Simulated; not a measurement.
# Pd(100) / 2 × (2 Ir(100), 2 Pd(100)) / Pd(100): do interface resistances add?, part 2 of 2

Aim: resistance against the number of bilayers, first Pd(100) / 2 × (2 Ir(100), 2 Pd(100)) / Pd(100).

unnamed code; plane-wave DFT, PBE, PAW files; ballistic transport by layer matching (Landauer), zero bias (the session's first sound run).

So far. Step 2 (With 2 films): The lead's potential steps by 15 meV from period to period, small in itself. The program estimates the junction's conductance to 6.1 % from the k-mesh, 7.6 % from the leads' distance from neutral and 17 % from their steps. Step 3 (With 3 films, bilayers 3): The conductance of the junction is 4.5e14 S/m², 15 % under the 5.3e14 S/m² of the last finished run, no more than the error estimates, leads' steps apart, of 7.6 and 8 % together.

### Step 4. With 4 films, bilayers 4

The stack now holds 4 films; the k-mesh follows the cell, and the energies span -0.27 to 0.27 eV.

System of this step: Pd(100) / 4 × (2 Ir(100), 2 Pd(100)) / Pd(100). The cell holds 22 atoms: 14 Pd and 8 Ir. Cell: a = 2.751 Å, b = 2.751 Å, c = 42.191 Å, α = 90.0°, β = 90.0°, γ = 90.0°. It derives from Pd and Ir. Regions: lead, 8 atoms (8 Pd); films, 14 atoms (8 Ir and 6 Pd). The structure is stacked along c, and the current runs across the ab planes.

Contents of input.yaml:

```yaml
crystal:
  lattice:
    - [2.7505039575, 0.0, 0.0]
    - [0.0, 2.7505039575, 0.0]
    - [0.0, 0.0, 42.1908025269]
  atoms:
    - { symbol: Pd, position: [0.0, 0.0, 0.0230488624] }
    - { symbol: Pd, position: [0.5, 0.5, 0.0691465871] }
    - { symbol: Pd, position: [0.0, 0.0, 0.1152443118] }
    - { symbol: Pd, position: [0.5, 0.5, 0.1613420365] }
    - { symbol: Ir, position: [0.0, 0.0, 0.2065553897] }
    - { symbol: Ir, position: [0.5, 0.5, 0.2508843715] }
    - { symbol: Pd, position: [0.0, 0.0, 0.2960977247] }
    - { symbol: Pd, position: [0.5, 0.5, 0.3421954494] }
    - { symbol: Ir, position: [0.0, 0.0, 0.3874088026] }
    - { symbol: Ir, position: [0.5, 0.5, 0.4317377844] }
    - { symbol: Pd, position: [0.0, 0.0, 0.4769511376] }
    - { symbol: Pd, position: [0.5, 0.5, 0.5230488624] }
    - { symbol: Ir, position: [0.0, 0.0, 0.5682622156] }
    - { symbol: Ir, position: [0.5, 0.5, 0.6125911974] }
    - { symbol: Pd, position: [0.0, 0.0, 0.6578045506] }
    - { symbol: Pd, position: [0.5, 0.5, 0.7039022753] }
    - { symbol: Ir, position: [0.0, 0.0, 0.7491156285] }
    - { symbol: Ir, position: [0.5, 0.5, 0.7934446103] }
    - { symbol: Pd, position: [0.0, 0.0, 0.8386579635] }
    - { symbol: Pd, position: [0.5, 0.5, 0.8847556882] }
    - { symbol: Pd, position: [0.0, 0.0, 0.9308534129] }
    - { symbol: Pd, position: [0.5, 0.5, 0.9769511376] }
kpoints:
  mp_grid: { grid: [14, 14, 1] }
hamiltonian:
  xc: pbe
scf:
  occupations: { method: fermi_dirac, width: 0.1 }
output:
  transmission:
    leads: [[0, 1]]
    kmesh: [26, 26]
    e_range: [-0.27, 0.27]
    de: 0.036
  write_potential: true
  write_density: true
  volumetric_format: npy
```

On the command line:

```console
$ dft run input.yaml --threads 4 --pin off --max-ram 8192MiB --backend cpu --events-out ev --progress --plain --runs-dir out
```

Numbers of over 12 decimals in the logs are rounded to 6 here.

The log of the run:

```text
[...]
Crystal: 22 atoms, lattice volume = 319.185 Å³
Basis set: ecut = 420 eV, 6377 PW (Γ)
Bands: 233, of which v1, the nominal top of the filled ones, is band 194 counted from 1 (193 counted from 0)
Symmetry: 16 space group operations
[...]
k-points: 36 of 196
[...]
--- Transmission ---
  basis      : 69 plane waves across, 72 finite elements along
  points     : 105, standing for a mesh of 26 x 26
[...]
filled         : 32.7 meV over the level at which it is neutral
    channels       : 1.362426e0 a spin
[...]
slowest decay  : 0.0175 /Å at (0.4231, 0.0000)
  junction   : crystal 0 to crystal 0, 0.70 to 40.94 Å
    transmission   : 4.005636e-1 a spin
[...]
resistance     : 1.7194e-3 Ω µm² beyond half of each lead's own
[key lines of the parts left out:]
SCF converged after 10 iterations
Free energy (F): -193101.754961 eV
Fermi energy:    22.053329 eV
```

Elapsed: 3 min, on 4 threads of Arm Neoverse V2, shared host; peak memory 2.7 GiB.

This step gave:

```
free energy                                                                : -193101.7550 eV
energy at zero smearing                                                    : -193101.2392 eV
Fermi energy                                                               : 22.05 eV
step of the lead's potential                                               : 14.3 meV
ballistic conductance of the lead                                          : 1.56e15 S/m²
estimated errors of the lead's conductance                                 : 0, 4.4, 13.5 % (band edges, k-mesh, distance from neutral)
lead conductance per cell                                                  : 1.526 G₀
conductance of the junction                                                : 4.24e14 S/m²
junction conductance per cell                                              : 0.4138 G₀
estimated errors of the junction's conductance                             : 1.8, 2.1, 9, 30.6, 3.4 % (energy step, band edges, k-mesh, leads' steps, distance from neutral)
area resistance that the stack adds (contact term taken off, spin by spin) : 1.719 fΩ m²
```

Per spin. Table of transmission, zone mean by energy, zero at the Fermi level:

```tsv
energy (eV)	transmission, zone mean
-0.270	0.692
-0.234	0.661
-0.198	0.635
-0.162	0.532
-0.126	0.492
-0.090	0.454
-0.054	0.461
-0.018	0.409
0.018	0.401
0.054	0.419
0.090	0.432
0.126	0.428
0.162	0.440
0.198	0.416
0.234	0.425
0.270	0.439
```

The conductance of the junction is 4.2e14 S/m², 5.9 % under the 4.5e14 S/m² of the last finished run, within the error estimates, leads' steps apart, of 8 and 9 %. The estimate from the leads' steps, 31 %, is larger still.

### Step 5. With 5 films, bilayers 5

The stack now holds 5 films; the k-mesh follows the cell, and the energies span -0.27 to 0.27 eV.

System of this step: Pd(100) / 5 × (2 Ir(100), 2 Pd(100)) / Pd(100). The cell holds 26 atoms: 16 Pd and 10 Ir. Cell: a = 2.751 Å, b = 2.751 Å, c = 49.821 Å, α = 90.0°, β = 90.0°, γ = 90.0°. It derives from Pd and Ir. Regions: lead, 8 atoms (8 Pd); films, 18 atoms (10 Ir and 8 Pd). The structure is stacked along c, and the current runs across the ab planes.

Contents of input.yaml:

```yaml
crystal:
  lattice:
    - [2.7505039575, 0.0, 0.0]
    - [0.0, 2.7505039575, 0.0]
    - [0.0, 0.0, 49.8211531586]
  atoms:
    - { symbol: Pd, position: [0.0, 0.0, 0.0195188176] }
    - { symbol: Pd, position: [0.5, 0.5, 0.0585564527] }
    - { symbol: Pd, position: [0.0, 0.0, 0.0975940879] }
    - { symbol: Pd, position: [0.5, 0.5, 0.136631723] }
    - { symbol: Ir, position: [0.0, 0.0, 0.1749204325] }
    - { symbol: Ir, position: [0.5, 0.5, 0.2124602162] }
    - { symbol: Pd, position: [0.0, 0.0, 0.2507489257] }
    - { symbol: Pd, position: [0.5, 0.5, 0.2897865609] }
    - { symbol: Ir, position: [0.0, 0.0, 0.3280752703] }
    - { symbol: Ir, position: [0.5, 0.5, 0.3656150541] }
    - { symbol: Pd, position: [0.0, 0.0, 0.4039037635] }
    - { symbol: Pd, position: [0.5, 0.5, 0.4429413987] }
    - { symbol: Ir, position: [0.0, 0.0, 0.4812301081] }
    - { symbol: Ir, position: [0.5, 0.5, 0.5187698919] }
    - { symbol: Pd, position: [0.0, 0.0, 0.5570586013] }
    - { symbol: Pd, position: [0.5, 0.5, 0.5960962365] }
    - { symbol: Ir, position: [0.0, 0.0, 0.6343849459] }
    - { symbol: Ir, position: [0.5, 0.5, 0.6719247297] }
    - { symbol: Pd, position: [0.0, 0.0, 0.7102134391] }
    - { symbol: Pd, position: [0.5, 0.5, 0.7492510743] }
    - { symbol: Ir, position: [0.0, 0.0, 0.7875397838] }
    - { symbol: Ir, position: [0.5, 0.5, 0.8250795675] }
    - { symbol: Pd, position: [0.0, 0.0, 0.863368277] }
    - { symbol: Pd, position: [0.5, 0.5, 0.9024059121] }
    - { symbol: Pd, position: [0.0, 0.0, 0.9414435473] }
    - { symbol: Pd, position: [0.5, 0.5, 0.9804811824] }
kpoints:
  mp_grid: { grid: [14, 14, 1] }
hamiltonian:
  xc: pbe
scf:
  occupations: { method: fermi_dirac, width: 0.1 }
output:
  transmission:
    leads: [[0, 1]]
    kmesh: [26, 26]
    e_range: [-0.27, 0.27]
    de: 0.036
  write_potential: true
  write_density: true
  volumetric_format: npy
```

The log of the run:

```text
[...]
Crystal: 26 atoms, lattice volume = 376.911 Å³
Basis set: ecut = 420 eV, 7523 PW (Γ)
Bands: 275, of which v1, the nominal top of the filled ones, is band 229 counted from 1 (228 counted from 0)
Symmetry: 16 space group operations
[...]
k-points: 36 of 196
[...]
--- Transmission ---
  basis      : 69 plane waves across, 86 finite elements along
  points     : 105, standing for a mesh of 26 x 26
[...]
filled         : 33.3 meV over the level at which it is neutral
    channels       : 1.362426e0 a spin
[...]
slowest decay  : 0.0171 /Å at (0.4231, 0.0000)
  junction   : crystal 0 to crystal 0, 0.70 to 48.57 Å
    transmission   : 4.079608e-1 a spin
[...]
resistance     : 1.6877e-3 Ω µm² beyond half of each lead's own
[key lines of the parts left out:]
SCF converged after 10 iterations
Free energy (F): -230917.884512 eV
Fermi energy:    22.181281 eV
```

Run time: 4 min. Hardware: 4 threads; peak memory 3.6 GiB; 14 min of CPU time.

This step gave:

| Quantity | Value |
| --- | --- |
| free energy | -230917.8845 eV |
| energy at zero smearing | -230917.2864 eV |
| Fermi energy | 22.18 eV |
| step of the lead's potential | 14.2 meV |
| estimated errors of the lead's conductance | 0, 4.4, 13.8 % (band edges, k-mesh, distance from neutral) |
| lead conductance per cell | 1.522 G₀ |
| conductance of the junction | 4.29e14 S/m² |
| junction conductance per cell | 0.4192 G₀ |
| estimated errors of the junction's conductance | 2.2, 5.9, 9.5, 27.8, 1.4 % (energy step, band edges, k-mesh, leads' steps, distance from neutral) |
| area resistance that the stack adds (contact term taken off, spin by spin) | 1.688 fΩ m² |

Per spin. Table of transmission, zone mean by energy, zero at the Fermi level:

```tsv
energy (eV)	transmission, zone mean
-0.270	0.638
-0.234	0.644
-0.198	0.630
-0.162	0.477
-0.126	0.479
-0.090	0.425
-0.054	0.416
-0.018	0.436
0.018	0.408
0.054	0.427
0.090	0.423
0.126	0.419
0.162	0.447
0.198	0.392
0.234	0.424
0.270	0.415
```

The conductance of the junction is 4.3e14 S/m², 1.3 % over the 4.2e14 S/m² of the last finished run, within the error estimates, leads' steps apart, of 9 and 9.5 %. The estimate from the leads' steps, 28 %, is larger still.

### Step 6. Cost and result by level

Times are for 4 threads of Arm Neoverse V2, shared host. The series side by side:

```tsv
no.	bilayers	area resistance that the stack adds (contact term taken off, spin by spin) (fΩ m²)	conductance of the junction (S/m²)	time	memory (GiB)
1	2	1.252	5.29e14	2.5 min	1.3
2	3	1.583	4.50e14	2.1 min	1.9
3	4	1.719	4.24e14	3 min	2.7
4	5	1.688	4.29e14	4 min	3.6
```

### Step 7. With 3 films

The run is repeated with changed settings as a check of sensitivity.

Total energies of two functionals don't compare.

This step: plane-wave DFT, PBEsol, PAW files; ballistic transport by layer matching (Landauer), zero bias; changed: hamiltonian.xc = "pbesol".

System of this step: Pd(100) / 3 × (2 Ir(100), 2 Pd(100)) / Pd(100). The cell holds 18 atoms: 12 Pd and 6 Ir. Cell: a = 2.751 Å, b = 2.751 Å, c = 34.560 Å, α = 90.0°, β = 90.0°, γ = 90.0°. It derives from Pd and Ir. Regions: lead, 8 atoms (8 Pd); films, 10 atoms (6 Ir and 4 Pd). The structure is stacked along c, and the current runs across the ab planes.

Contents of input.yaml:

```yaml
crystal:
  lattice:
    - [2.7505039575, 0.0, 0.0]
    - [0.0, 2.7505039575, 0.0]
    - [0.0, 0.0, 34.5604518951]
  atoms:
    - { symbol: Pd, position: [0.0, 0.0, 0.0281376529] }
    - { symbol: Pd, position: [0.5, 0.5, 0.0844129587] }
    - { symbol: Pd, position: [0.0, 0.0, 0.1406882646] }
    - { symbol: Pd, position: [0.5, 0.5, 0.1969635704] }
    - { symbol: Ir, position: [0.0, 0.0, 0.2521592508] }
    - { symbol: Ir, position: [0.5, 0.5, 0.3062753058] }
    - { symbol: Pd, position: [0.0, 0.0, 0.3614709862] }
    - { symbol: Pd, position: [0.5, 0.5, 0.4177462921] }
    - { symbol: Ir, position: [0.0, 0.0, 0.4729419725] }
    - { symbol: Ir, position: [0.5, 0.5, 0.5270580275] }
    - { symbol: Pd, position: [0.0, 0.0, 0.5822537079] }
    - { symbol: Pd, position: [0.5, 0.5, 0.6385290138] }
    - { symbol: Ir, position: [0.0, 0.0, 0.6937246942] }
    - { symbol: Ir, position: [0.5, 0.5, 0.7478407492] }
    - { symbol: Pd, position: [0.0, 0.0, 0.8030364296] }
    - { symbol: Pd, position: [0.5, 0.5, 0.8593117354] }
    - { symbol: Pd, position: [0.0, 0.0, 0.9155870413] }
    - { symbol: Pd, position: [0.5, 0.5, 0.9718623471] }
kpoints:
  mp_grid: { grid: [14, 14, 1] }
hamiltonian:
  xc: pbesol
scf:
  occupations: { method: fermi_dirac, width: 0.1 }
output:
  transmission:
    leads: [[0, 1]]
    kmesh: [26, 26]
    e_range: [-0.27, 0.27]
    de: 0.036
  write_potential: true
  write_density: true
  volumetric_format: npy
```

The log of the run:

```text
[...]
Crystal: 18 atoms, lattice volume = 261.459 Å³
Basis set: ecut = 420 eV, 5199 PW (Γ)
Bands: 191, of which v1, the nominal top of the filled ones, is band 159 counted from 1 (158 counted from 0)
Symmetry: 16 space group operations
[...]
k-points: 36 of 196
[...]
SCF iter   1: F=—  HF=-153673.906379 eV  |F-HF|=—  |Δ(HF+E_count)|=         —  Δρ=1.52e-2  dr2=1.41e1  ethr=1.77e-3  ⟨swp⟩=5.1  Hψ=23214  notcnv=0  defer=307
[...]
SCF iter  10: F=-153673.781066 eV  HF=-153673.781066 eV  |F-HF|=1.19e-9  |Δ(HF+E_count)|=   2.53e-9  Δρ=3.62e-7  dr2=1.35e-9  ethr=3.14e-11  ⟨swp⟩=7.7  Hψ=17940  notcnv=0
SCF 1 converged in 10 iterations: F = -153673.781066 eV  dr2 = 1.35e-9
[...]
transmission: 641 of 6405 steps passed
transmission: 1281 of 6405 steps passed
[...]
transmission: 6405 of 6405 steps passed
SCF converged after 10 iterations
Free energy (F): -153673.781066 eV
[...]
Internal energy: -153672.915293 eV  (E = F + TS)
E sigma→0 (E₀):  -153673.348179 eV
Entropy (-TS):   -0.865773 eV (-48.099 meV/atom)
Fermi energy:    21.704662 eV
[...]
--- Band table (eV; the first three rows and the last of 36) ---
  k-point 0: bands = [... 155 lower, 20.9361, 21.1448, 21.2035, 21.3209, 21.3218, 21.3661, 21.3661, 21.4642, ... 28 higher]
  k-point 1: bands = [... 155 lower, 20.9769, 21.0799, 21.1533, 21.1882, 21.2348, 21.4106, 21.4123, 21.4137, ... 28 higher]
  k-point 2: bands = [... 155 lower, 20.7605, 20.8144, 20.8398, 21.0118, 21.1036, 21.1436, 21.2782, 21.4524, ... 28 higher]
  k-point 35: bands = [... 155 lower, 22.3198, 23.1804, 23.1804, 23.2003, 23.2003, 23.2101, 23.2101, 24.1487, ... 28 higher]
--- Transmission ---
  basis      : 69 plane waves across, 61 finite elements along
  points     : 105, standing for a mesh of 26 x 26
[...]
filled         : 30.2 meV over the level at which it is neutral
    channels       : 1.421598e0 a spin
[...]
slowest decay  : 0.0149 /Å at (0.5000, 0.1923)
  junction   : crystal 0 to crystal 0, 0.70 to 33.31 Å
    transmission   : 4.553936e-1 a spin
[...]
resistance     : 1.5203e-3 Ω µm² beyond half of each lead's own
```

Elapsed: 2.1 min, on 4 threads; peak memory 1.9 GiB; 7.4 min of CPU time.

This step gave:

```yaml
free_energy: -153673.7811 eV
energy_at_zero_smearing: -153673.3482 eV
fermi_energy: 21.70 eV
step_of_the_lead_s_potential: 14.6 meV
ballistic_conductance_of_the_lead: 1.61e15 S/m²
estimated_errors_of_the_lead_s_conductance: 0.1, 4.3, 12.1 % (band edges, k-mesh, distance from neutral)
lead_conductance_per_cell: 1.573 G₀
conductance_of_the_junction: 4.67e14 S/m²
junction_conductance_per_cell: 0.4561 G₀
estimated_errors_of_the_junction_s_conductance: 0.3, 2.4, 7.9, 2245, 4.1 % (energy step, band edges, k-mesh, leads' steps, distance from neutral)
area_resistance_that_the_stack_adds_contact_term_taken_off_spin_by_spin: 1.520 fΩ m²
```

Per spin. Table of transmission, zone mean by energy, zero at the Fermi level:

```tsv
energy (eV)	transmission, zone mean
-0.270	0.736
-0.234	0.759
-0.198	0.728
-0.162	0.600
-0.126	0.549
-0.090	0.515
-0.054	0.494
-0.018	0.462
0.018	0.455
0.054	0.428
0.090	0.430
0.126	0.456
0.162	0.458
0.198	0.433
0.234	0.450
0.270	0.445
```

With the changed settings the conductance of the junction moves by 3.7 % from the earlier run's 4.5e14 S/m².

### Step 8. What came out

- area resistance, 2 films: 1.25 fΩ m²
- area resistance, 3 films: 1.58 fΩ m²
- area resistance, 4 films: 1.72 fΩ m²
- area resistance, 5 films: 1.69 fΩ m²

In words: The stack adds 1.3 fΩ m² with 2 films and 1.7 fΩ m² with 5. From 3 films on no step exceeds the two runs' error estimates together, so further interfaces add little that these runs resolve. Atoms sit on ideal sites and aren't relaxed. Spin-orbit coupling is left out, which matters for Ir. The program's error estimates for the conductances, leads' steps apart, run from 7.6 to 9.5 %. The program's estimate of the error from the leads' steps alone runs to 2245 %, although the steps are small; only longer leads would test it. Ir(100) is stretched by 1.3 % in plane to fit Pd(100), at its own atomic volume.

[Logs are printed without paths, hosts, clocks, repeated set-up lines and the standing remarks that a program may print on its own settings, such as how far it seeks lower states.]

[Hosts, paths, dates, database ids (printed as entryN), source tags and the programs' standing remarks are cut or masked in the printed files.]
